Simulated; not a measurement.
# NiAl/GaN/TiN: predicting the conductance of a thicker barrier

Set-up. Plane waves with PAW datasets, PBE. Interfaces are relaxed in a short slab (with D3(BJ) where the barrier is layered), set between ideal electrode layers that go on as semi-infinite leads, and the zero-bias conductance G at 300 K comes from T(E) on a typed mesh. The error is the largest of the program's estimates from energy step, mesh, the leads' potential steps and neutrality; its separate bound for narrow resonances between the energies solved isn't counted and can be far larger. The lower electrode is NiAl (B2 001), the upper TiN (rock salt 001) and the barrier GaN (rock salt 001), on a net of side 3.019 Å; d is the distance between the electrodes' last planes.

The runs shown:

| planes in the barrier | d (Å) | G (S/m²) | error (%) | lead step (meV) |
| --- | --- | --- | --- | --- |
| 2 | 6.37 | 5.32e13 | 18 | 13 |
| 3 | 8.53 | 2.01e13 | 72 | 13 |
| 4 | 10.69 | 6.94e12 | 35 | 13 |
| 5 | 12.85 | 6.16e12 | 94 | 13 |

Q: A further run has 6 planes, d = 15.01 Å. Fit G ∝ exp(−βd) to the rows shown and predict its conductance.

A: Take y = ln G: 31.60, 30.63, 29.57 and 29.45. The means are d = 9.61 Å and y = 30.31; Σ(Δd Δy) = −8.13 and Σ(Δd)² = 23.33, so the slope is −0.349 Å⁻¹ (β = 0.349 Å⁻¹). At d = 15.01 Å, y = 30.31 − 0.349 × 5.40 = 28.43, or G = 2.23e12 S/m².

Check: The run gave 3.49e12 S/m², with an error estimate of 98 % and a lead step of 13 meV. The prediction is 0.637 times that, too low by 36 %. That lies within the runs' own error estimates, carried through the fit.

Caveats: The interfaces are ideal, one cell wide, strained to a common net and relaxed from one registry with their symmetry kept. PBE's gaps are too small, so true decay constants are likely larger where the Fermi level lies deep in a gap. No spin-orbit coupling, phonons, disorder or image charges enter. The rows shown are chosen by tests on error estimates (under 100 to 120 %), lead steps (under 150 meV, though the program warns over 25), intact interfaces and, for fits, a steady trend in the rows shown; the data set holds 414 series of this kind, and not all pass.

Measured cost of this study's runs, whether or not they are used above (PBE, cutoff 420 eV), all on 4 threads of Arm Neoverse V1, shared host:

| run | formula | atoms | k-mesh | wall time |
| --- | --- | --- | --- | --- |
| cell relaxation | AlNi | 2 | 12×12×11 | 4.9 s |
| relaxation of atoms | Ti2AlGa2NiN4 | 20 | 8×8×1 | 2 min |
| SCF and transmission | Ti12Al7Ga2Ni8N14 | 43 | 10×10×1 | 5.9 min |
| SCF and transmission | Ti12Al7Ga3Ni8N15 | 45 | 10×10×1 | 6.9 min |
| SCF and transmission | Ti12Al7Ga4Ni8N16 | 47 | 10×10×1 | 7.2 min |
| SCF and transmission | Ti12Al7Ga5Ni8N17 | 49 | 10×10×1 | 7.6 min |
| SCF and transmission | Ti12Al7Ga6Ni8N18 | 51 | 10×10×1 | 8.6 min |
